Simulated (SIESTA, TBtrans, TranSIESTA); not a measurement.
# Transport through 2 layers of Cu in Ni(100), on the host's in-plane sites, part 2 of 2

Aim: the magnetoresistance of 2 layers of Cu in Ni(100), on the host's in-plane sites. The current runs along the third cell vector; the first and last atoms are layers of the leads.

SIESTA 5.4.2, TranSIESTA 5.4.2 and TBtrans 5.4.2; LDA, numerical atomic orbitals (DZP), PseudoDojo norm-conserving files converted to PSML; Green functions with half-infinite leads (the session's first sound run).

So far, conductance (G₀): step 4 (transmission at zero bias, case parallel) 0.678.

### Step 6. Self-consistent junction, 0 V, case antiparallel

This step: LDA, numerical atomic orbitals (DZP), PseudoDojo norm-conserving files converted to PSML; open system by non-equilibrium Green functions (TranSIESTA 5.4.2).

System of this step: 2 layers of Cu in Ni(100), on the host's in-plane sites, antiparallel. The cell holds 14 atoms: 12 Ni and 2 Cu. Cell: a = 2.489 Å, b = 2.489 Å, c = 25.012 Å, α = 90.0°, β = 90.0°, γ = 90.0°. Regions: left electrode layer, 4 atoms (4 Ni); scattering region, 6 atoms (4 Ni and 2 Cu); right electrode layer, 4 atoms (4 Ni). The structure's axis is c.

Changed here: antiparallel.

The input, DEV.fdf:

```
SystemLabel DEV
NumberOfAtoms 14
NumberOfSpecies 2
%block ChemicalSpeciesLabel
  1 28 Ni
  2 29 Cu
%endblock ChemicalSpeciesLabel
LatticeConstant 1.0 Ang
%block LatticeVectors
  2.489016 0.000000 0.000000
  0.000000 2.489016 0.000000
  0.000000 0.000000 25.012412
%endblock LatticeVectors
AtomicCoordinatesFormat Ang
%block AtomicCoordinatesAndAtomicSpecies
  0.000000 0.000000 0.880000 1
  1.244508 1.244508 2.640000 1
  0.000000 0.000000 4.400000 1
  1.244508 1.244508 6.160000 1
  0.000000 0.000000 7.920000 1
  1.244508 1.244508 9.680000 1
  0.000000 0.000000 11.533103 2
  1.244508 1.244508 13.479309 2
  0.000000 0.000000 15.332412 1
  1.244508 1.244508 17.092412 1
  0.000000 0.000000 18.852412 1
  1.244508 1.244508 20.612412 1
  0.000000 0.000000 22.372412 1
  1.244508 1.244508 24.132412 1
%endblock AtomicCoordinatesAndAtomicSpecies
%block DM.InitSpin
  1 0.70
  2 0.70
  3 0.70
  4 0.70
  5 0.70
  6 0.70
  9 -0.70
  10 -0.70
  11 -0.70
  12 -0.70
  13 -0.70
  14 -0.70
%endblock DM.InitSpin
XC.Functional LDA
XC.Authors PW92
PAO.BasisSize DZP
PAO.EnergyShift 0.01 Ry
PAO.SplitNorm 0.15
Mesh.Cutoff 300 Ry
ElectronicTemperature 300 K
Spin polarized
MaxSCFIterations 200
SCF.MustConverge true
SCF.DM.Tolerance 0.002
SCF.H.Tolerance 0.03 eV
TS.SCF.DM.Tolerance 0.0001
TS.SCF.H.Tolerance 2.205e-04 Ry
SCF.Mixer.Method Pulay
SCF.Mixer.Weight 0.05
SCF.Mixer.History 10
WriteMullikenPop 1
%block kgrid.MonkhorstPack
  10 0 0 0.0
  0 10 0 0.0
  0 0 2 0.0
%endblock kgrid.MonkhorstPack
%block TS.Elecs
  Left
  Right
%endblock TS.Elecs
%block TS.Elec.Left
  HS ELEC.TSHS
  DM-init bulk
  chemical-potential Left
  semi-inf-direction -A3
  electrode-position 1
  bulk true
  Eta 0.0001 eV
  Out-of-core true
  tbt.Out-of-core false
%endblock TS.Elec.Left
%block TS.Elec.Right
  HS ELECR.TSHS
  DM-init bulk
  chemical-potential Right
  semi-inf-direction +A3
  electrode-position end -1
  bulk true
  Eta 0.0001 eV
  Out-of-core true
  tbt.Out-of-core false
%endblock TS.Elec.Right
%block TS.ChemPots
  Left
  Right
%endblock TS.ChemPots
%block TS.ChemPot.Left
  mu V/2
  contour.eq
    begin
      C-Left
      T-Left
    end
%endblock TS.ChemPot.Left
%block TS.Contour.C-Left
  part circle
  from -130.0 eV + V/2 to -10 kT + V/2
  points 40
  method g-legendre
%endblock TS.Contour.C-Left
%block TS.Contour.T-Left
  part tail
  from prev to inf
  points 10
  method g-fermi
%endblock TS.Contour.T-Left
%block TS.ChemPot.Right
  mu -V/2
  contour.eq
    begin
      C-Right
      T-Right
    end
%endblock TS.ChemPot.Right
%block TS.Contour.C-Right
  part circle
  from -130.0 eV - V/2 to -10 kT - V/2
  points 40
  method g-legendre
%endblock TS.Contour.C-Right
%block TS.Contour.T-Right
  part tail
  from prev to inf
  points 10
  method g-fermi
%endblock TS.Contour.T-Right
TS.Elecs.Neglect.Principal true
TS.Contours.Eq.Pole 2.5 eV
%block TS.Contours.nEq
  neq
%endblock TS.Contours.nEq
%block TS.Contour.nEq.neq
  part line
  from -|V|/2 - 5 kT to |V|/2 + 5 kT
  delta 0.02 eV
  method mid-rule
%endblock TS.Contour.nEq.neq
Diag.ParallelOverK true
SaveElectrostaticPotential true
DM.UseSaveDM true
SolutionMethod transiesta
TS.Voltage 0 eV
TS.SCF.dQ.Converge false
TS.Contours.nEq.Eta 0.005 eV
```

Launch:

```bash
$ OMP_NUM_THREADS=1 mpirun -n 4 siesta DEV.fdf > antiparallel.scf0.out
```

Elapsed: 9.1 min, on 4 MPI ranks of Arm Neoverse V1, shared host; peak memory 0.89 GiB.

This step gave:

```yaml
orbitals: 266
excess_charge_of_the_open_region: -0.00706 e
```

Mulliken moment by atom:

```csv
atom,Mulliken moment (μB)
Ni1,0.658
Ni2,0.658
Ni3,0.658
Ni4,0.657
Ni5,0.655
Ni6,0.509
Cu7,-0.018
Cu8,0.018
Ni9,-0.509
Ni10,-0.655
Ni11,-0.657
Ni12,-0.658
Ni13,-0.658
Ni14,-0.658
```

The open region is not held to a fixed charge; it ends 0.0071 electron under neutrality, which is small.

### Step 7. T(E) at 0 V, case antiparallel

This step: LDA, numerical atomic orbitals (DZP), PseudoDojo norm-conserving files converted to PSML; open system by non-equilibrium Green functions (TBtrans 5.4.2).

The input, TBT.fdf:

```
TS.Voltage 0 eV
%block TBT.k
  20 0 0 0.0
  0 20 0 0.0
  0 0 1 0.0
%endblock TBT.k
%block TBT.Contour.line
  from -1.02 eV to 1.02 eV
  delta 0.04 eV
  method mid-rule
%endblock TBT.Contour.line
TBT.T.Bulk true
TBT.DOS.Gf true
TBT.T.Eig 0
TBT.Elecs.Eta 0.0001 eV
%include DEV.fdf
```

Launch:

```bash
$ OMP_NUM_THREADS=1 mpirun -n 4 tbtrans TBT.fdf > antiparallel.tbt0.out
```

It took 4.8 min on 4 MPI ranks; peak memory 0.27 GiB.

Numbers from this step:

- transmission of spin up: 0.6496
- transmission of spin down: 0.6496
- conductance: 0.6208 G₀
- conductance per area: 7.76e14 S/m²

Each spin. Transmission, up = down against energy, zero at the Fermi level:

energy (eV), transmission, up = down and a bar from the least value:
```
   -1.000      0.403 ######
   -0.920      0.348 ###
   -0.800      0.431 ########
   -0.720      0.533 ##############
   -0.640      0.555 ################
   -0.600      0.439 ########
   -0.520      0.309 
   -0.440      0.337 ##
   -0.320      0.384 #####
   -0.240      0.463 ##########
   -0.160      0.578 #################
   -0.120      0.607 ###################
   -0.040      0.563 ################
    0.000      0.650 ######################
    0.040      0.648 ######################
    0.160      0.596 ##################
    0.240      0.613 ###################
    0.320      0.621 ####################
    0.440      0.719 ##########################
    0.520      0.730 ###########################
    0.600      0.730 ###########################
    0.720      0.746 ############################
    0.800      0.748 ############################
    0.920      0.747 ############################
    1.000      0.778 ##############################
```

The conductance is 0.621 G0, 8.5 % under that of the case parallel. Per area that is a resistance of 0.00129 Ω µm².

### Step 8. Magnetoresistance

This step: magnetoresistance from the two alignments (SIESTA post-processed).

The two alignments give the magnetoresistance, (G parallel − G antiparallel) / G antiparallel.

Numbers from this step:

* conductance, parallel: 0.6783 G₀
* conductance, antiparallel: 0.6208 G₀
* magnetoresistance: 9.267 %

### Step 9. Outcome

| Property | Result |
| --- | --- |
| conductance, parallel | 0.678 G₀ |
| conductance, antiparallel | 0.621 G₀ |
| magnetoresistance | 9.27 % |

What this shows: Turning one lead's moments takes the conductance from 0.678 to 0.621 G0, a magnetoresistance of (0.6783 − 0.6208) / 0.6208 = 9.27 %. In the case parallel the junction passes 44 % of what the lead's channels allow. Its spin polarisation (up − down)/(up + down) at the Fermi level is 5.9 %, and it runs from 5.9 to 11 % within 0.08 eV. The geometry stands as built, unrelaxed. In the case antiparallel T(E), summed over spins, doesn't run one way near the Fermi level; it lies from 1.1 to 1.3 within 0.08 eV. The transverse mesh and the energy step were not refined, so the conductance is not shown to be converged. TranSIESTA warns that the electrodes have fewer than the 20 k-points along the current that it recommends. The film keeps the host's in-plane lattice and layer stacking, a strained phase that need not be stable. Moments are collinear throughout. Of the session's 8 records, 1 is not shown: repeated electrode runs and relaxations, cycles of the same form as earlier ones, some side tests of settings, or summaries that rest on unsound runs.

[Logs are printed without paths, hosts, clocks, repeated set-up lines and the standing remarks that a program may print on its own settings, such as how far it seeks lower states.]

[Hosts, paths, dates, database ids (printed as entryN), source tags and the programs' standing remarks are cut or masked in the printed files.]
